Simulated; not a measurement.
# The stack of 1T-SnSe2 under Ga2Se2, shifted by two thirds of the diagonal between two gates

How do the bands of the stack of 1T-SnSe2 under Ga2Se2, shifted by two thirds of the diagonal follow a displacement field between two gates?

Method: plane-wave DFT, PBE-D3(BJ), built-in PAW, in the first sound run; inputs show where later runs differ.

## (1) The structure

The cell holds 7 atoms: 4 Se, 1 Sn and 2 Ga. Its edges and angles: a = 3.846 Å, b = 3.846 Å, c = 50.580 Å, α = 90.0°, β = 90.0°, γ = 120.0°. Regions: layer 1: 1T-SnSe2, 3 atoms (2 Se and 1 Sn); layer 2: Ga2Se2, 4 atoms (2 Se and 2 Ga). Vacuum lies along c.

As a file:

```cif
data_structure
_symmetry_space_group_name_H-M 'P 1'
_symmetry_Int_Tables_number 1
_cell_length_a 3.8460
_cell_length_b 3.8460
_cell_length_c 50.5796
_cell_angle_alpha 90.000
_cell_angle_beta 90.000
_cell_angle_gamma 120.000
_cell_volume 647.92
loop_
_atom_site_label
_atom_site_type_symbol
_atom_site_fract_x
_atom_site_fract_y
_atom_site_fract_z
_atom_site_occupancy
Se1 Se 0.66667 0.33333 0.40332 1
Sn2 Sn 0.00000 0.00000 0.42419 1
Se3 Se 0.33333 0.66667 0.44505 1
Se4 Se 0.00000 0.00000 0.50634 1
Ga5 Ga 0.66667 0.33333 0.52739 1
Ga6 Ga 0.66667 0.33333 0.57563 1
Se7 Se 0.00000 0.00000 0.59668 1
```

## (2) Relaxation

The starting cell is a guess, so the in-plane lattice and the atoms are relaxed first, with the slab cut off from its images along the normal.

input.yaml reads:

```yaml
crystal:
  lattice:
    - [3.846, 0.0, 0.0]
    - [-1.923, 3.330733703, 0.0]
    - [0.0, 0.0, 50.5795940217]
  atoms:
    - { symbol: Se, position: [0.6666666667, 0.3333333333, 0.4033247082] }
    - { symbol: Sn, position: [0.0, 0.0, 0.4241877567] }
    - { symbol: Se, position: [0.3333333333, 0.6666666667, 0.4450508051] }
    - { symbol: Se, position: [0.0, 0.0, 0.5063403442] }
    - { symbol: Ga, position: [0.6666666667, 0.3333333333, 0.5273874187] }
    - { symbol: Ga, position: [0.6666666667, 0.3333333333, 0.5756282172] }
    - { symbol: Se, position: [0.0, 0.0, 0.5966752918] }
  periodic: [true, true, false]
kpoints:
  mp_grid: { grid: [12, 12, 1] }
hamiltonian:
  xc: pbe
  dispersion: d3bj
scf:
  occupations: { method: fermi_dirac, width: 0.05 }
  convergence: { dr2_threshold: 1.0e-09 }
relax:
  f_tol: 0.004
  max_steps: 90
  cell: {}
output:
  write_potential: true
  write_density: true
  volumetric_format: npy
```

Command:

```
> dft run input.yaml --threads 4 --pin off --max-ram 12288MiB --backend cpu --events-out ev --progress --plain --runs-dir out
```

Numbers of over 12 decimals in the logs are rounded to 6 here.

The program printed:

```text
Warning: relax.cell: scf.convergence.dr2_threshold = 1e-9 eV is looser than the 1.78921814224e-10 eV advised for a relaxation that steers and ends on the stress (1e-10 eV for each atom of the cell: 7, times the square of relax.cell.stress_2d_tol = 0.05 N/m over 19.8 Å (the atoms' height at the walk's start and 5 Å past either face), 2.528e-2 GPa, over a crystal's default 0.05). What an SCF threshold leaves in a stress goes as its square root, and in the free energy as the threshold itself, and one threshold admits the most on a small cell: [figures from the program's tests cut] Set scf.convergence.dr2_threshold to 1.78921814224e-10 eV or tighter. [rest of the remark cut]
Engine: dft, aarch64-unknown-linux-gnu
Pseudopotentials: kind: paw
Pseudopotential: Se, paw, valence charge 16, recommended cutoff 420 eV (normal), Se.paw
Pseudopotential: Sn, paw, valence charge 14, recommended cutoff 420 eV (normal), Sn.paw
Pseudopotential: Ga, paw, valence charge 13, recommended cutoff 420 eV (normal), Ga.paw
Functional definition: PBE
  parameter kappa = 0.804
  parameter beta = 0.066725
  exchange = pbe_x(kappa = kappa, mu = beta*pi^2/3)
  correlation = pbe_c(beta = beta)
Crystal: 7 atoms, lattice volume = 647.925 Å³
Basis set: ecut = 420 eV, 12625 PW (Γ), exchange–correlation on 54×54×720 points (8 copies of the dense FFT grid, shifted against one another)
Bands: 63, of which v1, the nominal top of the filled ones, is band 52 counted from 1 (51 counted from 0)
Symmetry: 6 space group operations
Space group: P3m1 (ITA 156), of the structure as read, at distance tolerance 8.7e-5 Å
k-points: 19 of 144 (time reversal used)
Non-local potential: Se, projectors of the file, l = 0: 2, l = 1: 2, l = 2: 3, l = 3: 1
Non-local potential: Sn, projectors of the file, l = 0: 2, l = 1: 2, l = 2: 2, l = 3: 2
Non-local potential: Ga, projectors of the file, l = 0: 2, l = 1: 2, l = 2: 3, l = 3: 1
PAW form: soft (Blöchl's): semilocal exchange-correlation on the pseudo side does not see the compensation charge
PAW one-centre angular grid: Se, 590 points (default); XC on 64 Gauss nodes
PAW one-centre angular grid: Sn, 590 points (default); XC on 64 Gauss nodes
PAW one-centre angular grid: Ga, 590 points (default); XC on 64 Gauss nodes
Initial density: superposition of atomic densities (neutral atoms: chi_scale 0, normalization atom), corrected by the library's trained network
Initial wavefunctions: pseudopotential atomic-orbital guess
Functional: x = pbe(κ = 0.804, μ = 0.219515), c = pbe(β = 0.066725)
SCF iter   1: F=—  HF=-35468.814770 eV  |F-HF|=—  |Δ(HF+E_count)|=         —  Δρ=1.43e-3  dr2=2.23e-2  ethr=1.77e-3  ⟨swp⟩=15.3  Hψ=7018  notcnv=0  defer=25
preconditioner: auto → Resta (q_TF=auto, 2.011 Å⁻¹)  ε∞=1.6  [insulator: Δε(μ)=0.599 eV  Ē_g=15.630 eV  σ=0.050 eV  W_gap=0.99  n_scr=98 (ndim 8)  ℏωp=11.7 eV  f_vac=0.736  D(μ)=0.00/eV (n_scr^D=0)  ε∞_Penn≈1.6  vacuum switching on, ρ_ref=1.8e-2 e/Å³]
SCF iter   2: F=—  HF=-35468.810287 eV  |F-HF|=—  |Δ(HF+E_count)|=   4.48e-3  Δρ=6.78e-4  dr2=1.69e-2  ethr=2.15e-5  ⟨swp⟩=4.3  Hψ=3205  notcnv=0  defer=94
SCF iter   3: F=—  HF=-35468.810560 eV  |F-HF|=—  |Δ(HF+E_count)|=   2.73e-4  Δρ=4.78e-4  dr2=1.81e-2  ethr=1.62e-5  ⟨swp⟩=2.7  Hψ=1411  notcnv=0  defer=94
SCF iter   4: F=—  HF=-35468.808879 eV  |F-HF|=—  |Δ(HF+E_count)|=   1.68e-3  Δρ=2.06e-4  dr2=4.17e-4  ethr=1.62e-5  ⟨swp⟩=2.9  Hψ=1402  notcnv=0  defer=94
SCF iter   5: F=—  HF=-35468.808981 eV  |F-HF|=—  |Δ(HF+E_count)|=   1.02e-4  Δρ=1.14e-4  dr2=1.33e-4  ethr=4.00e-7  ⟨swp⟩=3.2  Hψ=2268  notcnv=0  defer=77
SCF iter   6: F=—  HF=-35468.809016 eV  |F-HF|=—  |Δ(HF+E_count)|=   3.47e-5  Δρ=5.52e-5  dr2=3.85e-5  ethr=1.28e-7  ⟨swp⟩=3.3  Hψ=1961  notcnv=0  defer=77
SCF iter   7: F=—  HF=-35468.809017 eV  |F-HF|=—  |Δ(HF+E_count)|=   1.45e-6  Δρ=2.27e-5  dr2=2.59e-6  ethr=3.71e-8  ⟨swp⟩=2.9  Hψ=1495  notcnv=0  defer=77
SCF iter   8: F=—  HF=-35468.809035 eV  |F-HF|=—  |Δ(HF+E_count)|=   1.83e-5  Δρ=9.43e-6  dr2=4.20e-7  ethr=2.49e-9  ⟨swp⟩=3.1  Hψ=2285  notcnv=0  defer=77
SCF iter   9: F=—  HF=-35468.809036 eV  |F-HF|=—  |Δ(HF+E_count)|=   2.89e-7  Δρ=3.02e-6  dr2=4.51e-8  ethr=4.04e-10  ⟨swp⟩=2.9  Hψ=2306  notcnv=0  defer=77
SCF iter  10: F=—  HF=-35468.809036 eV  |F-HF|=—  |Δ(HF+E_count)|=   8.53e-8  Δρ=9.18e-7  dr2=5.02e-9  ethr=4.33e-11  ⟨swp⟩=3.1  Hψ=2330  notcnv=0  defer=77
SCF iter  11: F=-35468.809036 eV  HF=-35468.809036 eV  |F-HF|=4.33e-9  |Δ(HF+E_count)|=   1.75e-8  Δρ=3.15e-7  dr2=5.84e-10  ethr=1.00e-12  ⟨swp⟩=12.7  Hψ=8913  notcnv=0
SCF 1 converged in 11 iterations: F = -35468.809036 eV  dr2 = 5.84e-10
  greatest PAW one-centre occupation: 1.000 electrons in one spin orbital (limit 2), on the Se atom at site 2 (counted from 0), in its partial waves of l = 2
relax step   1: F+E_penalty+E_count = -35468.80903566 eV  Δ(F+E_penalty+E_count) = +0.000e0 eV  max|allowed force component| = 5.465e0 eV/Å  Δτ_max = 0.0000 Å  P = +19.266 N/m  Ω = 647.925 Å³  fix = [c, alpha, beta]  reactions: c +0.000 N/m  (11 SCF iters, accepted)
Crystal: 7 atoms, lattice volume = 656.256 Å³
Basis set: ecut = 420 eV, 12961 PW (Γ), exchange–correlation on 54×54×720 points (8 copies of the dense FFT grid, shifted against one another)
Initial density: handed on by an earlier stage of this run
Initial wavefunctions: those handed on with the density
iter 1 solved again at ethr=7.74e-5 eV; its pass at ethr=3.10e-3 eV (dr2=8.05e-2 eV) is discarded
SCF iter   1: F=—  HF=-35470.666761 eV  |F-HF|=—  |Δ(HF+E_count)|=         —  Δρ=3.25e-3  dr2=7.85e-2  ethr=7.74e-5  ⟨swp⟩=4.9  Hψ=6870  notcnv=0  defer=2
preconditioner: auto → Resta (q_TF=auto, 2.007 Å⁻¹)  ε∞=1.6  [insulator: Δε(μ)=0.676 eV  Ē_g=15.389 eV  σ=0.050 eV  W_gap=1.00  n_scr=98 (ndim 8)  ℏωp=11.6 eV  f_vac=0.733  D(μ)=0.00/eV (n_scr^D=0)  ε∞_Penn≈1.6  vacuum switching on, ρ_ref=1.7e-2 e/Å³]
SCF iter   2: F=—  HF=-35470.649834 eV  |F-HF|=—  |Δ(HF+E_count)|=   1.69e-2  Δρ=1.53e-3  dr2=2.18e-2  ethr=7.55e-5  ⟨swp⟩=4.7  Hψ=2389  notcnv=0  defer=13
SCF iter   3: F=—  HF=-35470.654696 eV  |F-HF|=—  |Δ(HF+E_count)|=   4.86e-3  Δρ=1.01e-3  dr2=7.45e-2  ethr=2.09e-5  ⟨swp⟩=3.6  Hψ=1917  notcnv=0  defer=79  recentre
SCF iter   4: F=—  HF=-35470.647727 eV  |F-HF|=—  |Δ(HF+E_count)|=   6.97e-3  Δρ=5.36e-4  dr2=3.38e-3  ethr=2.09e-5  ⟨swp⟩=3.4  Hψ=1627  notcnv=0  defer=79
SCF iter   5: F=—  HF=-35470.647735 eV  |F-HF|=—  |Δ(HF+E_count)|=   7.44e-6  Δρ=1.32e-4  dr2=9.48e-5  ethr=3.25e-6  ⟨swp⟩=2.5  Hψ=2028  notcnv=0  defer=65
[...]
relax step   4: F+E_penalty+E_count = -35471.74908837 eV  Δ(F+E_penalty+E_count) = -2.342e-1 eV  max|allowed force component| = 2.076e-1 eV/Å  Δτ_max = 0.1982 Å  P = -0.484 N/m  Ω = 645.002 Å³  energy of the carried Pulay correction = +2.231e-4 eV  fix = [c, alpha, beta]  reactions: c -0.000 N/m  (11 SCF iters, accepted)
[...]
relax step   5: F+E_penalty+E_count = -35471.79761184 eV  Δ(F+E_penalty+E_count) = -4.852e-2 eV  max|allowed force component| = 8.622e-2 eV/Å  Δτ_max = 0.1916 Å  P = -0.775 N/m  Ω = 641.002 Å³  energy of the carried Pulay correction = +5.301e-4 eV  fix = [c, alpha, beta]  reactions: c -0.000 N/m  (11 SCF iters, accepted)
[...]
relax step   6: F+E_penalty+E_count = -35471.80722703 eV  Δ(F+E_penalty+E_count) = -9.615e-3 eV  max|allowed force component| = 1.062e-1 eV/Å  Δτ_max = 0.0952 Å  P = -0.160 N/m  Ω = 632.537 Å³  energy of the carried Pulay correction = +1.186e-3 eV  fix = [c, alpha, beta]  reactions: c -0.000 N/m  (13 SCF iters, accepted)
[...]
relax step   7: F+E_penalty+E_count = -35471.80950004 eV  Δ(F+E_penalty+E_count) = -2.273e-3 eV  max|allowed force component| = 2.254e-2 eV/Å  Δτ_max = 0.0384 Å  P = -0.098 N/m  Ω = 633.062 Å³  energy of the carried Pulay correction = +1.145e-3 eV  fix = [c, alpha, beta]  reactions: c -0.000 N/m  (10 SCF iters, accepted)
[...]
relax step   8: F+E_penalty+E_count = -35471.80965885 eV  Δ(F+E_penalty+E_count) = -1.588e-4 eV  max|allowed force component| = 4.885e-3 eV/Å  Δτ_max = 0.0061 Å  P = +0.014 N/m  Ω = 632.395 Å³  energy of the carried Pulay correction = +1.197e-3 eV  fix = [c, alpha, beta]  reactions: c +0.000 N/m  (9 SCF iters, accepted)
[...]
relax step   9: F+E_penalty+E_count = -35471.80965896 eV  Δ(F+E_penalty+E_count) = -1.143e-7 eV  max|allowed force component| = 2.501e-4 eV/Å  Δτ_max = 0.0016 Å  P = +0.000 N/m  Ω = 632.443 Å³  energy of the carried Pulay correction = +1.193e-3 eV  fix = [c, alpha, beta]  reactions: c +0.000 N/m  (7 SCF iters, accepted)
Initial wavefunctions: pseudopotential atomic-orbital guess (no wavefunctions were taken with the density)
iter 1 solved again at ethr=6.70e-7 eV; its pass at ethr=3.10e-3 eV (dr2=6.96e-4 eV) is discarded
SCF iter   1: F=—  HF=-35471.808827 eV  |F-HF|=—  |Δ(HF+E_count)|=         —  Δρ=1.20e-5  dr2=2.38e-7  ethr=6.70e-7  ⟨swp⟩=5.1  Hψ=10524  notcnv=0
eigensolver tolerance schedule: the retry pair's looser diagonalisation over-reported the residual by 2931.41 of it (diagonalisation noise at 1.73 of the residual, at the tolerance the schedule requests for it); recorded, not acted on — ethr = c·dr2/N_el stays at c = 1.0e-1
SCF iter   2: F=—  HF=-35471.808837 eV  |F-HF|=—  |Δ(HF+E_count)|=   9.24e-6  Δρ=9.96e-6  dr2=2.67e-7  ethr=2.28e-10  ⟨swp⟩=5.3  Hψ=4034  notcnv=0
SCF iter   3: F=—  HF=-35471.808837 eV  |F-HF|=—  |Δ(HF+E_count)|=   8.23e-8  Δρ=2.66e-6  dr2=1.07e-7  ethr=2.28e-10  ⟨swp⟩=2.1  Hψ=1780  notcnv=0
SCF iter   4: F=—  HF=-35471.808837 eV  |F-HF|=—  |Δ(HF+E_count)|=   4.05e-8  Δρ=2.38e-6  dr2=5.18e-7  ethr=1.03e-10  ⟨swp⟩=3.0  Hψ=1877  notcnv=0  recentre
SCF iter   5: F=—  HF=-35471.808837 eV  |F-HF|=—  |Δ(HF+E_count)|=   4.73e-8  Δρ=7.08e-7  dr2=8.73e-9  ethr=1.03e-10  ⟨swp⟩=2.2  Hψ=1395  notcnv=0
SCF iter   6: F=—  HF=-35471.808837 eV  |F-HF|=—  |Δ(HF+E_count)|=  2.98e-10  Δρ=2.87e-7  dr2=2.07e-9  ethr=8.40e-12  ⟨swp⟩=2.4  Hψ=1813  notcnv=0
SCF iter   7: F=-35471.808837 eV  HF=-35471.808837 eV  |F-HF|=2.40e-10  |Δ(HF+E_count)|=  3.64e-10  Δρ=1.52e-7  dr2=2.11e-10  ethr=1.00e-12  ⟨swp⟩=14.8  Hψ=8374  notcnv=0
SCF 10 converged in 7 iterations: F = -35471.808837 eV  dr2 = 2.11e-10
relax step  10: F+E_penalty+E_count = -35471.80883669 eV  Δ(F+E_penalty+E_count) = +8.223e-4 eV  max|allowed force component| = 4.256e-4 eV/Å  Δτ_max = 0.0000 Å  P = -0.019 N/m  Ω = 632.443 Å³  fix = [c, alpha, beta]  reactions: c -0.000 N/m  stress off target by 1.86e-2 N/m on what of the cell is left free  SCF on the basis re-selected at this cell (its energy is not comparable with the rows above)  (7 SCF iters)
basis re-selected at this cell: Δ(F+E_penalty+E_count) = +8.223e-4 eV, ΔP = -0.019 N/m vs the last step (what re-selecting the basis moved, of the pressure what is left beyond the Pulay correction that the steps carried, after the strain that the cell walked since its last selection, with what the two solves' SCF thresholds leave and, on support functions, any second-order correction that the steps lacked; it is no m [...]
SCF converged after 7 iterations
Free energy (F): -35471.808837 eV
Harris-Foulkes:  -35471.808837 eV  (|F-HF|=2.40e-10)
Internal energy: -35471.808205 eV  (E = F + TS)
E sigma→0 (E₀):  -35471.808521 eV
Entropy (-TS):   -0.000632 eV (-0.090 meV/atom)
Fermi energy:    -5.371926 eV
--- Per-component energies (eV) ---
  E_band       = -3148.129616
  E_kinetic    = 891.691510
  E_local      = -651388.344695  (includes V_loc(G=0)·N_el)
  E_nonlocal   = -1564.667353
  E_hartree    = 324912.233010
  E_xc         = -935.565299
  E_vxc        = -602.359977  (∫ρ·V_xc dr)
  E_paw        = -15763.685053  (= ΣΔE_a)
  E_vpaw       = -308.915875  (= ΣTr[D̂ρ^β])
  E_aug_tail   = -0.002610  (compensation charges beyond the density's cutoff)
  E_ewald      = 308378.460430
  E_disp       = -1.928145  (pairwise vdW)
  E_smearing   = -0.000632  (= −TS)
  E_closure    = -0.000000  (closes the sum)
  Σ components = -35471.808837   (vs F -35471.808837, Δ=0.00e0)
--- Forces (eV/Å), atoms counted from 1 ---
  atom   1  Se     0.00000000    -0.00000000    -0.00042540
  atom   2  Sn    -0.00000000    -0.00000000    -0.00012829
  atom   3  Se     0.00000000     0.00000000     0.00009623
  atom   4  Se     0.00000000     0.00000000     0.00015329
  atom   5  Ga     0.00000000    -0.00000000    -0.00004278
  atom   6  Ga     0.00000000    -0.00000000     0.00021050
  atom   7  Se     0.00000000     0.00000000     0.00013815
  max |Σ_I F_I| component: 1.70e-6 eV/Å
--- 2D stress c σ (N/m, compression-positive) ---
       -0.018645      -0.000000      -0.000000
       -0.000000      -0.018645      -0.000000
       -0.000000      -0.000000      -0.000000
  P = ½ c Tr σ = -0.0186 N/m
--- Band table (eV; the first three rows and the last of 19) ---
  k-point 0: bands = [... 48 lower, -6.3188, -5.9732, -5.9732, -5.7979, -4.2942, -3.5928, -2.9618, -2.7056, ... 7 higher]
  k-point 1: bands = [... 48 lower, -6.4389, -6.3763, -5.9147, -5.6589, -3.8511, -3.2831, -2.5396, -2.2744, ... 7 higher]
  k-point 2: bands = [... 48 lower, -6.8427, -6.6961, -5.9259, -5.6746, -3.6295, -2.8524, -2.5193, -1.8993, ... 7 higher]
  k-point 18: bands = [... 48 lower, -7.4036, -7.2486, -6.8992, -6.8529, -4.1159, -3.1926, -2.5594, -1.1505, ... 7 higher]
  the weakly bound empty levels are not read free of the cell's end (no_gap_told)
--- Relaxed structure (9 steps of the walk, 9 accepted, 1 SCFs on fresh bases) ---
  F+E_penalty+E_count = -35471.80883669 eV   max|allowed force component| = 4.256e-4 eV/Å   (the final SCF, on the basis selected at the relaxed cell)
  cell:  # Å, volume = 632.4427 Å³
    - [3.799773, 0.0, 0]
    - [-1.899886, 3.290700, 0]
    - [0, 0, 50.5795940217]
  atoms:
    - { symbol: Se, position: [0.666667, 0.333333, 0.385601] }
    - { symbol: Sn, position: [-4.7203359892723287e-17, -4.2294210461294955e-17, 0.417360] }
    - { symbol: Se, position: [0.333333, 0.666667, 0.449122] }
    - { symbol: Se, position: [-4.720335989272344e-17, -4.229421046129527e-17, 0.509426] }
    - { symbol: Ga, position: [0.666667, 0.333333, 0.532423] }
    - { symbol: Ga, position: [0.666667, 0.333333, 0.580790] }
    - { symbol: Se, position: [-4.720335989272344e-17, -4.229421046129527e-17, 0.603872] }
```

Elapsed: 3.1 min, on 4 threads of Arm Neoverse V2, shared host; peak memory 1.5 GiB.

Step by step:

```csv
step,energy less that of the first step (eV),largest force component (eV/Å),volume (Å³)
1,0.0000,5.4652,647.92
2,-1.8387,3.2942,656.26
3,-2.7059,1.4804,654.44
4,-2.9401,0.2076,645.00
5,-2.9886,0.0862,641.00
6,-2.9982,0.1062,632.54
7,-3.0005,0.0225,633.06
8,-3.0006,0.0049,632.39
9,-3.0006,0.0003,632.44
10*,-2.9998,0.0004,632.44
```

Relaxation steps marked * repeat the geometry before them on a plane-wave basis chosen anew for their cell, so energy and pressure can jump there.

The run keeps the 6 symmetry operations that it works with, so distortions that break them were not tested.

```csv
cell as run,before,after,change
a (Å),3.846,3.800,-1.2 %
b (Å),3.846,3.800,-1.2 %
```

The atoms that moved most (Å, along periodic axes as changes of fractional coordinates times the final cell, across vacuum about the mean position):

```csv
atom,dx,dy,dz,length
Se1,0.000,0.000,-0.896,0.896
Se7,0.000,0.000,0.364,0.364
Sn2,0.000,0.000,-0.345,0.345
Ga6,0.000,0.000,0.261,0.261
Ga5,0.000,0.000,0.255,0.255
Se3,0.000,0.000,0.206,0.206
Se4,0.000,0.000,0.156,0.156
```

Numbers from this step:

| Item | Value |
| --- | --- |
| energy at zero smearing | -35471.8085 eV |

The lattice constant a goes from 3.846 to 3.800 Å.

(Part 1 of 3 ends here.)

[Logs are printed without paths, hosts, clocks, repeated set-up lines and the standing remarks that a program may print on its own settings, such as how far it seeks lower states.]

[Hosts, paths, dates, database ids (printed as entryN), source tags and the programs' standing remarks are cut or masked in the printed files.]

[Maps of the electrostatic potential energy from the program leave out the sawtooth potential of an applied field or a dipole correction, so their vacuum need not be flat; planar profiles and work functions include it.]
